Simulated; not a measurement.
# An extra electron or hole in a frame of liquid methanol from 298 K (180 atoms), part 2 of 5

Does an extra electron or hole in a frame of liquid methanol from 298 K (180 atoms) stay spread out, or do the atoms trap it?

Kohn-Sham DFT, PBE+D3(BJ), PAW (set soft_2), plane waves.

The cell: 30 C, 30 O and 120 H. The network of contacts between molecules at the start is that of the classical potential that made the cell. Sampling is at Γ alone, for a cell whose shortest periodic width is 13 Å. The liquid is relaxed first.

So far. Step 2 (Single point at the start): The r.m.s. force at the start is 0.82 eV/Å. Step 3 (Relaxation): The relaxation converged after 37 steps, 9.42 eV below its start, with a largest force component of 0.059 eV/Å.

### 4. Single point at the relaxed geometry

One more single point at the end of the walk gives the fuller output and checks the residual forces.

input.yaml reads:

```yaml
crystal:
  lattice:
    - [12.63682, 0.0, 0.0]
    - [0.0, 12.63682, 0.0]
    - [0.0, 0.0, 12.63682]
  atoms:
    - { symbol: C, position: [0.62842, 0.31466, 0.23427] }
    - { symbol: O, position: [0.61947, 0.41556, 0.28472] }
    - { symbol: H, position: [0.68398, 0.31658, 0.16701] }
    - { symbol: H, position: [0.65811, 0.25811, 0.29314] }
    - { symbol: H, position: [0.55089, 0.28661, 0.20595] }
    - { symbol: H, position: [0.59975, 0.47021, 0.23113] }
    [... 168 atom lines left out ...]
    - { symbol: C, position: [0.94412, 0.75634, 0.09343] }
    - { symbol: O, position: [0.02507, 0.70424, 0.03307] }
    - { symbol: H, position: [0.97347, 0.83068, 0.12793] }
    - { symbol: H, position: [0.87467, 0.77417, 0.04414] }
    - { symbol: H, position: [0.91994, 0.70336, 0.15771] }
    - { symbol: H, position: [0.04517, 0.75332, 0.97179] }
kpoints:
  mp_grid: { grid: [1, 1, 1] }
hamiltonian:
  xc: pbe
  dispersion: d3bj
scf:
  occupations: { method: fermi_dirac, width: 0.025 }
output:
  forces: true
  stress: true
  populations: true
  dos:
    method: { smearing: { sigma: 0.1 } }
    de: 0.1
    projected: { site_lists: { C: [C], H: [H], O: [O] } }
  eigenvalues: true
  write_density: true
  write_potential: true
  volumetric_format: npy
  elf: true
```

Launch:

```console
dft run input.yaml --threads 4 --pin off --max-ram 8192MiB --backend cpu --events-out ev --progress --plain --runs-dir out
```

Numbers of over 12 decimals in the logs are rounded to 6 here.

Log:

```text
[...]
Crystal: 180 atoms, lattice volume = 2017.964 Å³
Basis set: ecut = 420 eV, 39223 PW (Γ), exchange–correlation on 180×180×180 points (8 copies of the dense FFT grid, shifted against one another)
Bands: 390, of which v1, the nominal top of the filled ones, is band 210 counted from 1 (209 counted from 0)
Symmetry: 1 space group operations
[...]
k-points: 1
[...]
SCF iter   1: F=—  HF=-26473.529744 eV  |F-HF|=—  |Δ(HF+E_count)|=         —  Δρ=3.78e-3  dr2=3.70e-1  ethr=1.77e-3  ⟨swp⟩=6.0  Hψ=1805  notcnv=0  defer=64
[...]
SCF iter   9: F=-26473.429266 eV  HF=-26473.429266 eV  |F-HF|=3.27e-8  |Δ(HF+E_count)|=   7.92e-8  Δρ=1.80e-6  dr2=6.34e-8  ethr=2.38e-11  ⟨swp⟩=21.0  Hψ=3521  notcnv=0
SCF 1 converged in 9 iterations: F = -26473.429266 eV  dr2 = 6.34e-8
[...]
WARN: The input density's exchange-correlation potential varies sharply where the density is thin. Do not read a vacuum level from v_tot or v_xc, or from such a field of the output density. On a cell that repeats whose density bears no net charge and no dipole along the vacuum's axis use v_es (v_loc + v_h of the components); [...]
SCF converged after 9 iterations
Free energy (F): -26473.429266 eV
[...]
Internal energy: -26473.429266 eV  (E = F + TS)
E sigma→0 (E₀):  -26473.429266 eV
Fermi energy:    0.307220 eV
[...]
--- Forces (eV/Å), atoms counted from 1 ---
  atom   1  C     -0.00059142    -0.00279154    -0.01157994
  atom   2  O      0.00078975    -0.00391370    -0.00710537
  atom   3  H     -0.01611162    -0.00224373     0.02203504
  atom   4  H     -0.00731463     0.00509928    -0.01430560
  atom   5  H      0.02507445     0.01074138     0.00460908
  atom   6  H     -0.00217786    -0.00427803     0.00047867
  atom   7  C     -0.00277424     0.00265476     0.00790843
  atom   8  O      0.00156146     0.00032331    -0.00453903
  atom   9  H     -0.00119803    -0.00046566    -0.00229600
  atom  10  H     -0.00088067     0.00150310    -0.00179505
  atom  11  H     -0.00047678    -0.00166901    -0.00294552
  atom  12  H      0.00049545     0.00187619    -0.00177340
  atom  13  C     -0.00139687     0.00050679    -0.00426676
  atom  14  O      0.00261683    -0.00135859     0.00516492
[...]
atom 179  H      0.00037503     0.00414147    -0.00224502
  atom 180  H      0.00003173     0.00383203    -0.00358777
  max |Σ_I F_I| component: 2.69e-4 eV/Å
--- Stress (GPa, compression-positive) ---
       -0.338679       0.023597      -0.006503
        0.023596      -0.296896      -0.022395
       -0.006503      -0.022395      -0.245635
  P = ⅓ Tr σ = -0.2937 GPa (-2.937 kbar)
--- Band table (eV) ---
[...]
--- Löwdin populations: 180 sites ---
  site symbol       q [e]
     0      C      4.2210
     1      O      6.5086
     2      H      0.8231
[...]
179      H      0.6279
  spilling = 0.014189 (of n_electrons = 420.000000)
```

Run time: 33 s. Hardware: 4 threads of Arm Neoverse V1, shared host; peak memory 2.5 GiB.

The program notes that the exchange-correlation potential is rough where the density is thin.

Numbers from this run:

```yaml
free_energy: -26473.4293 eV
free_energy_per_atom: -147.0746 eV/atom
scf_cycles: 9
pressure: -0.2937 GPa
r_m_s_force_component: 0.00803 eV/Å
longest_force: 0.09105 eV/Å
fermi_energy: 0.3072 eV
spacing_of_highest_filled_and_lowest_empty_level: 4.411 eV
spilling_of_the_projection: 0.01419
```

Löwdin charges by element (they lack the spilled electrons, 0.033 e an atom on average):

```csv
element,coordination,atoms,mean charge (e),spread,least,most
C,all,30,-0.224,0.0055,-0.235,-0.212
H,all,120,0.234,0.0841,0.159,0.386
O,all,30,-0.515,0.0132,-0.555,-0.494
```

Density of states as counts of states in windows of 1 eV (from the Fermi level), total and the larger projections:

```csv
from (eV),to (eV),total,O p,C p,H s,C s
-18,-14,0.0,0.0,0.0,0.0,0.0
-14,-13,52.2,8.4,1.4,17.4,21.2
-13,-12,7.8,1.1,0.3,2.6,3.1
-12,-11,0.0,0.0,0.0,0.0,0.0
-11,-10,2.2,1.1,0.4,0.5,0.0
-10,-9,32.2,15.5,7.7,7.1,0.5
-9,-8,25.6,11.6,7.3,5.5,0.4
-8,-7,69.8,18.3,33.3,16.4,0.1
-7,-6,50.2,15.1,22.8,10.9,0.1
-6,-5,22.9,7.4,7.1,6.9,0.0
-5,-4,29.3,15.4,5.5,6.4,0.0
-4,-3,38.9,28.5,3.4,5.9,0.0
-3,-2,28.9,22.7,1.9,3.9,0.0
-2,2,0.0,0.0,0.0,0.0,0.0
2,3,11.3,0.2,1.5,4.5,1.4
3,4,29.9,0.8,4.2,10.1,3.1
4,5,33.8,1.2,5.9,9.1,2.0
```

Between -23 and -18 eV lie 60 more states.

The levels nearest the highest filled one (over half full), pooled over k-points and spins:

```csv
level less the highest filled one (eV),occupation
-0.545,2
-0.458,2
-0.413,2
-0.0514,2
-0.0343,2
0,2
4.41,0
4.92,0
4.99,0
5.01,0
5.11,0
5.15,0
```

Valence density in the ab plane at fractional z = 0.137, with atoms of H and O and C within 0.2 Å of it. It is the smooth field of the valence electrons, not physical close to the nuclei.

Ten steps, logarithmic in the rise over the least value, from '0' (0.0 e/Å³) to '9' (6.3 e/Å³), each cell a mean:
```
000000000000111100000000000000011100
000000000000000000000000000000000000
100000000001222211100000000000000122
420000000024555554210000000000001356
420000000024677765310000000000013566
321000000012467654200011110000124665
311112332112467752101234431000135765
111246776434689863112356653210124543
001247998534567643445567776420001211
000135887421222224678976566521000000
000012343210000012479974323210000100
111000011122210000246652100000013332
443200001366532100011210000000135654
454210001367654210000000000000024444
333100001356765310000001110000001223
110000012345665310001123332000000011
000000011222332100011223442000000000
000000000111100000011112221000000000
000000000000000000000000000001222110
210000000000112222100000000013565443
420000000012444554200000000013566666
420000000025666543100000000001356666
210000000024565431000000000001245543
000000000012333210000000110000134321
```
Columns run along a (12.6 Å), rows up along b (12.6 Å). Atoms in or near the plane, at fractional coordinates: H at (0.30, 0.46), O at (0.19, 0.63), C at (0.66, 0.65), O at (0.58, 0.57), H at (0.74, 0.61), H at (0.51, 0.60), H at (0.91, 0.47), C at (0.40, 0.79), H at (0.32, 0.66), H at (0.85, 0.17), H at (0.97, 0.83).

ELF in the ab plane at fractional z = 0.137, with atoms of H and O and C within 0.2 Å of it. It is the smooth field of the valence electrons, not physical close to the nuclei.

Values in units of 1e-1, 13 rows by 16 columns, each cell a mean:
```
0.1 0.1 1.3 0.3 0.1 0.7 2.1 0.5 0.3 0.2 0.6 1.0 0.0 1.6 3.9 1.2
6.6 0.2 1.6 0.3 4.0 7.2 3.2 5.1 2.5 0.1 0.2 0.1 0.0 0.1 2.8 8.4
6.4 0.2 0.1 0.1 4.4 8.2 3.6 8.4 5.9 0.2 0.6 0.2 0.0 0.8 4.2 8.9
1.5 0.6 3.1 4.9 1.3 4.0 6.9 3.9 0.4 2.3 6.0 2.9 0.4 2.4 8.8 7.7
0.3 2.0 7.6 7.4 4.7 7.7 7.6 5.2 4.5 4.8 4.2 7.8 7.1 1.1 6.4 3.8
0.2 0.6 5.6 7.3 2.4 0.9 1.5 2.3 7.7 6.3 4.9 7.3 8.0 0.7 2.1 1.3
5.6 4.5 0.5 1.4 7.4 7.5 1.5 0.3 2.9 5.9 2.2 0.4 0.5 4.6 9.8 7.7
8.6 9.3 0.8 1.0 6.9 6.5 5.1 1.8 0.1 0.2 0.9 1.7 0.2 2.9 6.7 5.1
2.1 2.2 0.5 3.1 2.5 6.4 7.9 1.2 2.3 3.1 8.1 9.6 3.0 0.1 0.7 1.3
0.0 0.0 0.5 2.6 1.2 0.8 1.6 0.2 4.1 3.4 5.0 6.7 1.0 2.7 1.6 0.2
3.2 0.2 0.0 0.0 0.2 1.3 3.6 6.7 2.3 0.2 0.1 0.1 4.2 9.9 8.1 5.0
7.7 0.7 0.0 0.1 3.8 8.8 7.3 9.0 5.0 0.1 0.3 0.3 1.9 6.7 6.3 8.6
1.8 0.1 0.0 0.1 3.6 6.9 5.4 2.2 0.3 0.1 2.0 2.8 0.1 5.6 9.5 5.6
```
Columns run along a (12.6 Å), rows up along b (12.6 Å). Atoms in or near the plane, at fractional coordinates: H at (0.30, 0.46), O at (0.19, 0.63), C at (0.66, 0.65), O at (0.58, 0.57), H at (0.74, 0.61), H at (0.51, 0.60), H at (0.91, 0.47), C at (0.40, 0.79), H at (0.32, 0.66), H at (0.85, 0.17), H at (0.97, 0.83).

The highest filled and lowest empty levels differ by 4.41 eV (at Γ alone); a semilocal functional tends to put such gaps too low. In a disordered cell it changes from sample to sample and from frame to frame. Mean Löwdin charges: C -0.22, H +0.23, O -0.52 e (they miss 1.4 % of the electrons, so they add up to more than the cell's charge). The largest share in the top eV of filled states is O p (79 % of the projected weight), and in the lowest eV of empty states H s (54 % of the projected weight).

### 5. An extra electron, atoms held

The electron count changes by one with the atoms held: a vertical process, on a uniform background, with spin and a narrow Fermi–Dirac smearing. Its energy against the neutral cell hangs on the program's zero of potential.

input.yaml reads:

```yaml
crystal:
  lattice:
    - [12.63682, 0.0, 0.0]
    - [0.0, 12.63682, 0.0]
    - [0.0, 0.0, 12.63682]
  atoms:
    [... the 180 atom lines of step 4 ...]
total_charge: -1
kpoints:
  mp_grid: { grid: [1, 1, 1] }
hamiltonian:
  xc: pbe
  dispersion: d3bj
scf:
  occupations: { method: fermi_dirac, width: 0.01 }
  lower_state_search: "off"
output:
  forces: true
  stress: true
  populations: true
  dos:
    method: { smearing: { sigma: 0.15 } }
    de: 0.1
    projected: { site_lists: { C: [C], H: [H], O: [O] } }
  eigenvalues: true
  write_density: true
  write_potential: true
  volumetric_format: npy
magnetization:
  spin_polarized: true
  initial_magnetization: 1
```

Log:

```text
[...]
Crystal: 180 atoms, lattice volume = 2017.964 Å³
Basis set: ecut = 420 eV, 39223 PW (Γ), exchange–correlation on 180×180×180 points (8 copies of the dense FFT grid, shifted against one another)
Bands: 391, of which v1, the nominal top of the filled ones, is band 211 counted from 1 (210 counted from 0)
Symmetry: 1 space group operations
[...]
k-points: 1
[...]
Starting moments: Σ|m| = 1 μB on 180 of 180 sites
[...]
SCF iter   1: F=—  HF=-26553.536897 eV  |F-HF|=—  |Δ(HF+E_count)|=         —  Δρ=5.38e-2 (↑5.36e-2 ↓5.38e-2)  dr2=2.36e2  dr2_m=5.83e-3  M=1.000 μB ∫|m|=1.014 μB  β_m=1.00  ethr=3.10e-3  ⟨swp⟩=6.0  Hψ=3648  notcnv=0  defer=76
[...]
spin=Collinear: Resta preconditioning applied to the charge; magnetization (m = ρ↑ − ρ↓) channel mixes plain (no charge-response kernel on spin).
SCF iter   2: F=—  HF=-26499.608925 eV  |F-HF|=—  |Δ(HF+E_count)|=         —  Δρ=3.31e-2 (↑3.31e-2 ↓3.31e-2)  dr2=8.01e1  dr2_m=3.80e-4  M=0.816 μB ∫|m|=0.852 μB  β_m=0.30  ethr=3.10e-3  ⟨swp⟩=3.0  Hψ=1287  notcnv=0  defer=348
[...]
SCF iter  13: F=—  HF=-26470.941445 eV  |F-HF|=—  |Δ(HF+E_count)|=   1.61e-5  Δρ=2.15e-5 (↑2.13e-5 ↓2.15e-5)  dr2=1.94e-7  dr2_m=8.44e-6  M=0.005 μB ∫|m|=0.010 μB  β_m=0.30  ethr=2.57e-10  ⟨swp⟩=3.5  Hψ=967  notcnv=0  defer=348
[...]
spin-set hold released at iteration 13 (site moments contracting): the magnetisation degrees of freedom join the quasi-Newton model from the next iteration; the mixer history was flushed
SCF iter  14: F=—  HF=-26470.941453 eV  |F-HF|=—  |Δ(HF+E_count)|=   7.81e-6  Δρ=1.61e-5 (↑1.60e-5 ↓1.61e-5)  dr2=1.17e-7  dr2_m=4.76e-6  M=0.004 μB ∫|m|=0.008 μB  β_m=0.65  ethr=2.38e-11  ⟨swp⟩=22.0  Hψ=7907  notcnv=0
[...]
SCF iter  17: F=-26470.941465 eV  HF=-26470.941465 eV  |F-HF|=5.09e-9  |Δ(HF+E_count)|=   2.66e-9  Δρ=2.69e-7 (↑2.63e-7 ↓2.69e-7)  dr2=1.36e-9  dr2_m=1.09e-9  M=-0.000 μB ∫|m|=0.000 μB  β_m=0.74  ethr=4.14e-12  ⟨swp⟩=6.0  Hψ=3274  notcnv=0
SCF iter  18: F=-26470.941465 eV  HF=-26470.941465 eV  |F-HF|=1.38e-9  |Δ(HF+E_count)|=   9.84e-9  Δρ=6.51e-8 (↑6.51e-8 ↓5.08e-8)  dr2=2.19e-10  dr2_m=3.54e-11  M=0.000 μB ∫|m|=0.000 μB  ethr=1.00e-12  ⟨swp⟩=6.0  Hψ=3816  notcnv=0
WARN: the starting moments were not kept: the SCF closed with an absolute magnetisation of 7.7e-5 μB, where they sum to 1 μB in size (180 sites). That is at most 0.1 of that sum. Measured as dr2_m measures the in/out step, that magnetisation stands 1.8e-11 eV from none, [...]
SCF 1 converged in 18 iterations: F = -26470.941465 eV  dr2 = 2.19e-10
[...]
SCF converged after 18 iterations
Magnetization: 0.0001 μB (210.5000 up, 210.5000 down)
Absolute magnetization: 0.0001 μB (∫|ρ↑−ρ↓|, with the PAW one-centre terms)
[...]
Per-site moments (μB) at R_I (Å): [(-5.033146740659524e-9, 0.452787), (2.9215727768751248e-8, 0.412013), (5.767863472229849e-8, 0.454865), (4.042021641315492e-8, 0.452787), (4.428710181951838e-8, 0.454423), [...]
Free energy (F): -26470.941465 eV
[...]
Internal energy: -26470.927602 eV  (E = F + TS)
E sigma→0 (E₀):  -26470.934534 eV
Entropy (-TS):   -0.013863 eV (-0.077 meV/atom)
Fermi energy:    2.484512 eV
[...]
Σ components = -26470.941465   (vs F -26470.941465, Δ=0.00e0)
--- Forces (eV/Å), atoms counted from 1 ---
  atom   1  C     -0.00478627     0.00758731    -0.00391552
  atom   2  O     -0.00954745    -0.02762471     0.01140286
  atom   3  H     -0.00231765     0.00874105     0.01129156
  atom   4  H     -0.00874284    -0.00225060    -0.00425949
[...]
atom 180  H      0.01377817     0.01454219    -0.00088165
  max |Σ_I F_I| component: 2.27e-5 eV/Å
--- Stress (GPa, compression-positive) ---
       -0.304001       0.030060       0.000770
        0.030060      -0.261144      -0.014496
        0.000770      -0.014496      -0.208318
  P = ⅓ Tr σ = -0.2578 GPa (-2.578 kbar)
--- Band table (eV) ---
[...]
--- Löwdin populations: 180 sites ---
  site symbol       q [e]    m [muB]
     0      C      4.2278     0.0000
     1      O      6.5107     0.0000
     2      H      0.8279     0.0000
[...]
179      H      0.6325     0.0000
  spilling = 0.014596 (of n_electrons = 421.000000)
```

The job ended after 1.9 min (4 threads; peak memory 4.2 GiB; 7.7 min of CPU time).

The program notes that starting moments were not kept.

An extra electron, atoms held: the energy stands 2.49 eV above that of the reference. An odd electron should give 1 μB; this run ended with the carrier shared between both spins.

The levels nearest the highest filled one (over half full), pooled over k-points and spins:

```csv
level less the highest filled one (eV),occupation
-4.46,1
-4.46,1
0,0.5
0,0.5
0.506,0
0.506,0
0.573,0
0.573,0
```

(Continued in part 3 of 5.)

[Logs are printed without paths, hosts, clocks, repeated set-up lines and the standing remarks that a program may print on its own settings, such as how far it seeks lower states.]

[Hosts, paths, dates, database ids (printed as entryN), source tags and the programs' standing remarks are cut or masked in the printed files.]
